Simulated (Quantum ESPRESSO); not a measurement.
**AgB (Pm-3m): phonons by linear response**

How does AgB (Pm-3m) vibrate, and is this structure a minimum?

Method: DFT LDA, scalar-relativistic, plane waves, JTH PAW pseudopotentials, in Quantum ESPRESSO 7.5.

This is a report of a sequence of runs, with most program output left out.

The structure was built from a prototype and need not be the compound's stable phase.

## (1) The structure

Symmetry: Pm-3m, No. 221, cubic system. Conventional cell: a = 3.045 Å, b = 3.045 Å, c = 3.045 Å, α = 90.00°, β = 90.00°, γ = 90.00°. Nearest to B lie 8 Ag at 2.64 Å. Nearest to Ag lie 8 B at 2.64 Å. Farther neighbours are not listed.

As a file:

```
CELL_PARAMETERS angstrom
3.04475 0.00000 0.00000
0.00000 3.04475 0.00000
0.00000 0.00000 3.04475
ATOMIC_POSITIONS crystal
B 0.50000 0.50000 0.50000
Ag 0.00000 0.00000 0.00000
```

## (2) A first look

A cheap run with smearing and empty bands tells whether the crystal has a gap, which decides between fixed occupations and smearing later on.

probe.in

```
&control
   calculation = 'scf'
   prefix = 'x'
   outdir = './tmp'
   pseudo_dir = './pseudo'
   tprnfor = .true.
   tstress = .true.
   verbosity = 'high'
/
&system
   ibrav = 1
   celldm(1) = 5.75374362
   nat = 2
   ntyp = 2
   ecutwfc = 40.0
   ecutrho = 200.0
   occupations = 'smearing'
   smearing = 'gaussian'
   degauss = 0.01
/
&electrons
   conv_thr = 1.0d-07
   mixing_beta = 0.7
   electron_maxstep = 100
/
ATOMIC_SPECIES
 B      10.8100  B.upf
 Ag    107.8682  Ag.upf
ATOMIC_POSITIONS crystal
 B      0.500000000   0.500000000   0.500000000
 Ag     0.000000000   0.000000000   0.000000000
K_POINTS automatic
 6 6 6 0 0 0
```

Command:

```sh
$ OMP_NUM_THREADS=1 mpirun -n 4 pw.x -nk 4 -in probe.in > probe.out
```

Wall time 1.7 s (4 MPI ranks of Arm Neoverse V2, shared host).

Read from the output:

- volume per atom: 14.11 Å³
- pressure: -19.57 GPa
- gap on the k-mesh: 0 eV

No gap opens on this mesh, so smearing is kept; the start stands at -20 GPa.

## (3) Relaxing the cell and atoms

Frequencies change by per cents with a per cent of volume, so the structure is first brought to rest at this level of theory.

relax.in

```
&control
   calculation = 'vc-relax'
   prefix = 'x'
   outdir = './tmp'
   pseudo_dir = './pseudo'
   tprnfor = .true.
   tstress = .true.
   forc_conv_thr = 2.0d-05
   etot_conv_thr = 1.0d-07
   nstep = 40
/
&system
   ibrav = 1
   celldm(1) = 5.75374362
   nat = 2
   ntyp = 2
   ecutwfc = 40.0
   ecutrho = 200.0
   occupations = 'smearing'
   smearing = 'mv'
   degauss = 0.02
/
&electrons
   conv_thr = 1.0d-11
   mixing_beta = 0.7
   electron_maxstep = 100
/
&ions
/
&cell
   press_conv_thr = 0.2
/
ATOMIC_SPECIES
 B      10.8100  B.upf
 Ag    107.8682  Ag.upf
ATOMIC_POSITIONS crystal
 B      0.500000000   0.500000000   0.500000000
 Ag     0.000000000   0.000000000   0.000000000
K_POINTS automatic
 10 10 10 0 0 0
```

Command:

```sh
$ OMP_NUM_THREADS=1 mpirun -n 4 pw.x -nk 4 -in relax.in > relax.out
```

Wall time 18 s (4 MPI ranks); 70 s of CPU time.

The steps of the relaxation:

```
step  energy less that of the first step (eV)  largest force (eV/Å)  pressure (GPa)  volume (Å³)
   1                                   0.0000                0.0000          -19.84        28.23
   2                                  -0.2933                0.0000          -13.48        25.47
   3                                  -0.3981                0.0000            8.60        21.67
   4                                  -0.4227                0.0000           -2.02        23.01
   5                                  -0.4246                0.0000           -0.21        22.74
   6                                  -0.4246                0.0000            0.01        22.71
   7                                  -0.4246                0.0000            0.00        22.71
   8                                  -0.4204                0.0000            0.08        22.71
```

```
conventional cell, symmetrised  before  after   change
                         a (Å)   3.045  2.832   -7.0 %
                         b (Å)   3.045  2.832   -7.0 %
                         c (Å)   3.045  2.832   -7.0 %
              volume (Å³/atom)   14.11  11.36  -19.5 %
```

The relaxed structure:

```
B Ag
1.0
     2.83195    0.00000    0.00000
     0.00000    2.83195    0.00000
     0.00000    0.00000    2.83195
B Ag
1 1
Direct
  0.50000 0.50000 0.50000
  0.00000 0.00000 0.00000
```

The last row of the table of steps is pw.x's closing run on a basis chosen anew for the final cell, so its energy can jump.

Numbers from this step:

```yaml
volume_per_atom: 11.36 Å³
pressure: 0.08200 GPa
```

The volume changes by -19.5 % from the cell with which this run began.

## (4) Self-consistent run for the response

Perturbation theory inherits every error of the wavefunctions, so the threshold is set near the limit of the arithmetic. Smearing stays on, as the first look found no gap above 0.3 eV.

scf.in

```
&control
   calculation = 'scf'
   prefix = 'x'
   outdir = './tmp'
   pseudo_dir = './pseudo'
   tprnfor = .true.
   tstress = .true.
/
&system
   ibrav = 1
   celldm(1) = 5.3516065
   nat = 2
   ntyp = 2
   ecutwfc = 40.0
   ecutrho = 200.0
   occupations = 'smearing'
   smearing = 'mv'
   degauss = 0.02
/
&electrons
   conv_thr = 1.0d-12
   mixing_beta = 0.7
   electron_maxstep = 100
/
ATOMIC_SPECIES
 B      10.8100  B.upf
 Ag    107.8682  Ag.upf
ATOMIC_POSITIONS crystal
 B      0.500000000   0.500000000   0.500000000
 Ag     0.000000000   0.000000000   0.000000000
K_POINTS automatic
 12 12 12 0 0 0
```

Command:

```sh
$ OMP_NUM_THREADS=1 mpirun -n 4 pw.x -nk 4 -in scf.in > scf.out
```

Run time: 3.5 s. Hardware: 4 MPI ranks.

Numbers from this step:

```
pressure : 0.5 GPa
```

The cell stands at 0.5 GPa, so the frequencies below are those of a cell under stress.

## (5) Levels on a dense mesh

The coupling is a sum over pairs of states at the Fermi level and needs a much denser mesh than the density does.

scf_fit.in, as its differences from scf.in of step 4:

```diff
@@ -18,5 +18,6 @@
    degauss = 0.02
+   la2F = .true.
 /
 &electrons
-   conv_thr = 1.0d-12
+   conv_thr = 1.0d-10
    mixing_beta = 0.7
@@ -31,2 +32,2 @@
 K_POINTS automatic
- 12 12 12 0 0 0
+ 24 24 24 0 0 0
```

Command:

```sh
$ OMP_NUM_THREADS=1 mpirun -n 4 pw.x -nk 4 -in scf_fit.in > scf_fit.out
```

The job ended after 11 s (4 MPI ranks; 45 s of CPU time).

Numbers from this step:

- pressure: 0.1870 GPa

## (6) Ground state

The run on the dense mesh left its levels for the electron-phonon sums; ph.x needs the ground state on the coarse mesh, so pw.x runs once more in the same folder.

scf.in is that of step 4.

Command:

```sh
$ OMP_NUM_THREADS=1 mpirun -n 4 pw.x -nk 4 -in scf.in > scf.out
```

The job ended after 3.5 s (4 MPI ranks).

Read from the output:

- pressure: 0.5 GPa

## (7) Linear response on the mesh

Linear response treats each wavevector in the unit cell, with no supercell; the 4×4×4 mesh fixes the range of the force constants to be had. The change of the potential is kept for the electron-phonon matrix elements.

ph.in

```
phonons
&inputph
   prefix = 'x'
   outdir = './tmp'
   fildyn = 'x.dyn'
   tr2_ph = 1.0d-18
   alpha_mix(1) = 0.4
   nmix_ph = 8
   ldisp = .true.
   nq1 = 4
   nq2 = 4
   nq3 = 4
   electron_phonon = 'interpolated'
   fildvscf = 'dvscf'
   el_ph_sigma = 0.005
   el_ph_nsigma = 10
/
```

Command:

```sh
$ OMP_NUM_THREADS=1 mpirun -n 4 ph.x -nk 4 -in ph.in > ph.out
```

Run time: 16 min. Hardware: 4 MPI ranks; 65 min of CPU time.

This step gave:

- largest acoustic frequency at the zone centre before the sum rule: -1.83 cm⁻¹
- highest optical zone-centre mode (no LO-TO term): 179.4 cm⁻¹
- lowest optical zone-centre mode: 179.4 cm⁻¹
- lowest mode on the q mesh (acoustic ones at the zone centre apart): -216.3 cm⁻¹

Frequencies (cm⁻¹) at each irreducible wavevector; negative means imaginary. Frequencies by wavevector:

```
 q (fractions)  star  mode 1  mode 2  mode 3  mode 4  mode 5  mode 6
         0 0 0     1   -1.83   -1.83   -1.83   179.4   179.4   179.4
      0 0 0.25     6   -23.2   -23.2   124.4   189.7   189.7   230.1
      0 0 -0.5     3   35.72   35.72   174.8   189.8   189.8   279.7
   0 0.25 0.25    12   37.15   53.07   124.4   212.7   221.3     251
   0 0.25 -0.5    12   64.01   93.73   117.6   236.5   248.1   248.2
   0 -0.5 -0.5     3  -67.24  -67.24   66.16   246.6   246.6   260.7
0.25 0.25 0.25     8  -39.04  -39.04   120.5   202.6   202.6   319.1
0.25 0.25 -0.5    12   -42.7   112.9   119.3   163.2   199.7   279.6
0.25 -0.5 -0.5     6  -119.1  -119.1   120.6   199.2   199.2   203.8
-0.5 -0.5 -0.5     1  -216.3  -216.3  -216.3   150.8   150.8   150.8
```

Couplings of single modes at a Gaussian broadening of 0.02 Ry, as ph.x prints them; it sets λ to zero for modes under 20 cm⁻¹. Mode couplings, the first 40 of 42 rows:

```
 q (fractions)  mode  frequency (cm⁻¹)       λ  linewidth γ (GHz)
      0 0 0.25     3             124.4  0.0959               6.37
      0 0 0.25     4             189.7  0.1442              22.23
      0 0 0.25     5             189.7  0.1442              22.23
      0 0 0.25     6             230.1  0.5574              126.5
      0 0 -0.5     1             35.72   1.408                7.7
      0 0 -0.5     2             35.72   1.409               7.71
      0 0 -0.5     3             174.8  0.0302               3.95
      0 0 -0.5     4             189.8  0.0379               5.84
      0 0 -0.5     5             189.8  0.0378               5.84
      0 0 -0.5     6             279.7  0.3118              104.6
   0 0.25 0.25     1             37.15  0.6792               4.02
   0 0.25 0.25     2             53.07  0.1985                2.4
   0 0.25 0.25     3             124.4  0.1219               8.09
   0 0.25 0.25     4             212.7  0.1219              23.64
   0 0.25 0.25     5             221.3  0.0856              17.97
   0 0.25 0.25     6               251  0.2604              70.33
   0 0.25 -0.5     1             64.01  0.1246               2.19
   0 0.25 -0.5     2             93.73  0.0769                2.9
   0 0.25 -0.5     3             117.6  0.1202               7.12
   0 0.25 -0.5     4             236.5  0.0488              11.71
   0 0.25 -0.5     5             248.1  0.1986              52.41
   0 0.25 -0.5     6             248.2  0.0462              12.21
   0 -0.5 -0.5     3             66.16  0.0546               1.02
   0 -0.5 -0.5     4             246.6  0.0558              14.54
   0 -0.5 -0.5     5             246.6  0.0548              14.27
   0 -0.5 -0.5     6             260.7  0.0232               6.76
0.25 0.25 0.25     3             120.5  0.0605               3.77
0.25 0.25 0.25     4             202.6  0.1352               23.8
0.25 0.25 0.25     5             202.6  0.1341               23.6
0.25 0.25 0.25     6             319.1  0.1145                 50
0.25 0.25 -0.5     2             112.9  0.0535               2.93
0.25 0.25 -0.5     3             119.3  0.1333               8.13
0.25 0.25 -0.5     4             163.2  0.1568               17.9
0.25 0.25 -0.5     5             199.7  0.1949              33.34
0.25 0.25 -0.5     6             279.6  0.0558               18.7
0.25 -0.5 -0.5     3             120.6  0.0167               1.04
0.25 -0.5 -0.5     4             199.2   0.136              23.15
0.25 -0.5 -0.5     5             199.2  0.1364              23.21
0.25 -0.5 -0.5     6             203.8  0.4234              75.36
-0.5 -0.5 -0.5     4             150.8  0.0474               4.62
```

Optical modes; normalised displacements of the dynamical-matrix file. Modes at Γ, with each element's share of the kinetic energy:

```
mode  frequency (cm⁻¹)  symmetry  B %  Ag %
   1             179.4       T1u   91     9
   2             179.4       T1u   91     9
   3             179.4       T1u   91     9
```

Displacements in mode 2 (179.4 cm⁻¹), the largest set to 1:
```
B1   0.00  0.00  1.00
Ag2  0.00  0.00 -0.10
```

The acoustic modes at Γ come out as far as 1.8 cm⁻¹ from zero, where they should vanish, a small numerical error.

## (8) Fourier transform to real space

The dynamical matrices of the mesh are Fourier-transformed to force constants in real space.

q2r.in

```
&input
   fildyn = 'x.dyn'
   zasr = 'crystal'
   flfrc = 'x.fc'
   la2F = .true.
/
```

Command:

```sh
$ q2r.x < q2r.in > q2r.out
```

Elapsed: 0.48 s, on 1 thread.

## (9) Dispersion

From the force constants any wavevector is cheap; points of the mesh come back as solved, but for the sum rule and, in polar crystals, the LO-TO term at Γ; the rest is interpolation.

matdyn.in

```
&input
   asr = 'crystal'
   flfrc = 'x.fc'
   flfrq = 'x.freq'
   flvec = 'x.modes'
   q_in_band_form = .true.
   q_in_cryst_coord = .true.
/
8
  0.0000000   0.0000000   0.0000000  12  ! GAMMA
  0.0000000   0.5000000   0.0000000  12  ! X
  0.5000000   0.5000000   0.0000000  12  ! M
  0.0000000   0.0000000   0.0000000  12  ! GAMMA
  0.5000000   0.5000000   0.5000000  12  ! R
  0.0000000   0.5000000   0.0000000   1  ! X
  0.5000000   0.5000000   0.5000000  12  ! R
  0.5000000   0.5000000   0.0000000   1  ! M
```

Command:

```sh
$ matdyn.x -in matdyn.in > matdyn.out
```

The job ended after 0.46 s (1 thread).

Numbers from this step:

| Item | Value |
| --- | --- |
| lowest frequency on the path | -216.3 cm⁻¹ |

Matdyn.x, sum rule crystal. Phonon branches along the path, in cm⁻¹:

```
    point  branch 1  branch 2  branch 3  branch 4  branch 5  branch 6
        Γ         0         0         0       179       179       179
  halfway       -23       -23       124       190       190       230
        X        36        36       175       190       190       280
  halfway        64        94       118       236       248       248
        M       -67       -67        66       247       247       261
  halfway        37        53       124       213       221       251
        Γ         0         0         0       179       179       179
  halfway       -39       -39       120       203       203       319
        R      -216      -216      -216       151       151       151
  halfway       -43       113       119       163       200       280
        X        36        36       175       190       190       280
jump to R      -216      -216      -216       151       151       151
  halfway      -119      -119       121       199       199       204
        M       -67       -67        66       247       247       261
```

Lowest modes at the softest wavevector of the mesh; phase exp(i q.(R + tau)). The modes at q = (0.500, 0.500, 0.500) (shares of kinetic energy by element, %) (negative means imaginary):

```
mode  frequency (cm⁻¹)  B %  Ag %
   1            -216.3  100     0
   2            -216.3  100     0
   3            -216.3  100     0
   4             150.8    0   100
   5             150.8    0   100
   6             150.8    0   100
```

Displacements in mode 3 (-216.3 cm⁻¹), the largest set to 1, in the home cell (x, y, z of the real part, then of the imaginary part):
```
B1   0.00 -0.01 -1.00  0.00  0.03  0.00
Ag2  0.00  0.00  0.00  0.00  0.00  0.00
```

Displacements in mode 6 (150.8 cm⁻¹), the largest set to 1, in the home cell (x, y, z of the real part, then of the imaginary part):
```
B1   0.00  0.00  0.00  0.00  0.00  0.00
Ag2 -0.30 -0.54  0.99  0.11 -0.30 -0.13
```

Force constants by pair (phonopy on the run's constants); pairs near half the supercell's span include their periodic images. Pair force constants, by row:

```
atom  neighbour  distance (Å)  third of the trace (eV/Å²)  along the pair's line (eV/Å²)
  B1     itself             0                       1.642                              –
  B1         Ag         2.453                     -0.1981                         -1.189
  B1          B         2.832                      0.1374                         0.1902
  B1          B         4.005                     -0.1319                        -0.3976
  B1         Ag         4.696                       0.031                           0.03
  B1          B         4.905                      0.0345                         0.0677
  B1          B         5.664                     -0.0983                        -0.2706
  B1         Ag         6.172                     -0.0149                        -0.0403
  B1          B         6.332                      0.0287                         0.0561
 Ag2     itself             0                       5.934                              –
 Ag2          B         2.453                     -0.1981                         -1.189
 Ag2         Ag         2.832                     -0.7009                         -2.285
 Ag2         Ag         4.005                      -0.077                        -0.2738
 Ag2          B         4.696                       0.031                           0.03
 Ag2         Ag         4.905                      0.0138                         0.0769
 Ag2         Ag         5.664                     -0.0626                        -0.1687
 Ag2          B         6.172                     -0.0149                        -0.0403
 Ag2         Ag         6.332                     5.00e-4                         0.0054
```

Mode patterns, pair constants, displacements and means over the zone were worked out by phonopy from the force constants of q2r.x.

The path dips to 216i cm⁻¹.

## (10) Density of states

Sums over the zone need many more wavevectors than were solved, so the interpolation is sampled on a dense mesh.

matdyn.in

```
&input
   asr = 'crystal'
   flfrc = 'x.fc'
   dos = .true.
   fldos = 'x.dos'
   nk1 = 16
   nk2 = 16
   nk3 = 16
   deltaE = 1.0
   la2F = .true.
/
```

Command:

```sh
$ matdyn.x -in matdyn.in > matdyn.out
```

The job ended after 25 s (1 thread).

Read from the output:

```
share of modes beyond 3i cm⁻¹ on the dense interpolated mesh : 0.1043
```

The phonon density of states has structure finer than the step of the table below, so its rows give means over 20 cm⁻¹, whole bins alone (the curve runs from -216 to 318 cm⁻¹). Peaks (cm⁻¹: height): total 68.7: 0.0296, 125.7: 0.0315, 194.7: 0.0559, 263.7: 0.0285; Ag 68.7: 0.027, 125.7: 0.0282, 194.7: 0.00917; B 194.7: 0.0467, 263.7: 0.0264.

Tetrahedra. Table of phonon density of states by wavenumber; means over each step; values in 1/cm⁻¹/cell:

```
wavenumber (cm⁻¹)    total       Ag        B
             -200   4.0e-4   7.0e-6   3.9e-4
             -180   8.4e-4   3.8e-5   8.0e-4
             -160  0.00117   1.0e-4  0.00107
             -140  0.00164   2.4e-4  0.00140
             -120  0.00228   5.1e-4  0.00178
             -100  0.00308   9.7e-4  0.00211
              -80  0.00404  0.00166  0.00238
              -60  0.00502  0.00250  0.00252
              -40  0.00412  0.00222  0.00190
              -20  0.00579  0.00400  0.00180
                0  0.00810  0.00605  0.00205
               20   0.0110  0.00857  0.00247
               40   0.0168   0.0139  0.00291
               60   0.0235   0.0208  0.00274
               80   0.0169   0.0149  0.00197
              100   0.0106  0.00915  0.00148
              120   0.0241   0.0213  0.00271
              140   0.0112  0.00968  0.00153
              160  0.00683  0.00486  0.00197
              180   0.0149  0.00472   0.0102
              200   0.0370  0.00731   0.0297
              220   0.0278  0.00713   0.0207
              240   0.0227  0.00562   0.0171
              260   0.0208  0.00176   0.0190
              280   0.0137  0.00141   0.0123
              300  0.00483   3.3e-4  0.00449
```

## (11) Summary of results

```json
{
  "space group after relaxation": "Pm-3m",
  "volume per atom": "11.4 Å³",
  "highest optical zone-centre mode (no LO-TO term)": "179.4 cm⁻¹",
  "q mesh": "4×4×4",
  "lowest mode on the q mesh (acoustic ones at the zone centre apart)": "-216.3 cm⁻¹",
  "imaginary modes on the q mesh": "yes"
}
```

What this shows: AgB (Pm-3m) is unstable: a mode solved on the 4×4×4 mesh is imaginary, 216i cm⁻¹; its spectrum reaches 319 cm⁻¹. At the LDA level the optical modes of AgB (Pm-3m) at the zone centre lie at 179 cm⁻¹. The base run is for a cell under 0.5 GPa; after a relaxation such a stress comes from settings that changed since (cutoff, k mesh or smearing). The most unstable solved mode lies at q = (-0.5, -0.5, -0.5), on the zone boundary, so the distortion that it points to doubles the cell. These are harmonic frequencies at zero temperature: anharmonic shifts and linewidths and thermal expansion are left out. In a metal the frequencies hang on the k mesh and the smearing, most of all near Kohn anomalies. The λ that matdyn.x prints is not taken as a result: on such q meshes it can be far off, most of all in cells of several atoms. The structure is a hypothetical one, built on a prototype.

[Host names and launcher messages were left out of these logs when they were recorded.]

[Logs are printed without paths, hosts, clocks, repeated set-up lines and the standing remarks that a program may print on its own settings, such as how far it seeks lower states.]

[Hosts, paths, dates, database ids (printed as entryN), source tags and the programs' standing remarks are cut or masked in the printed files.]
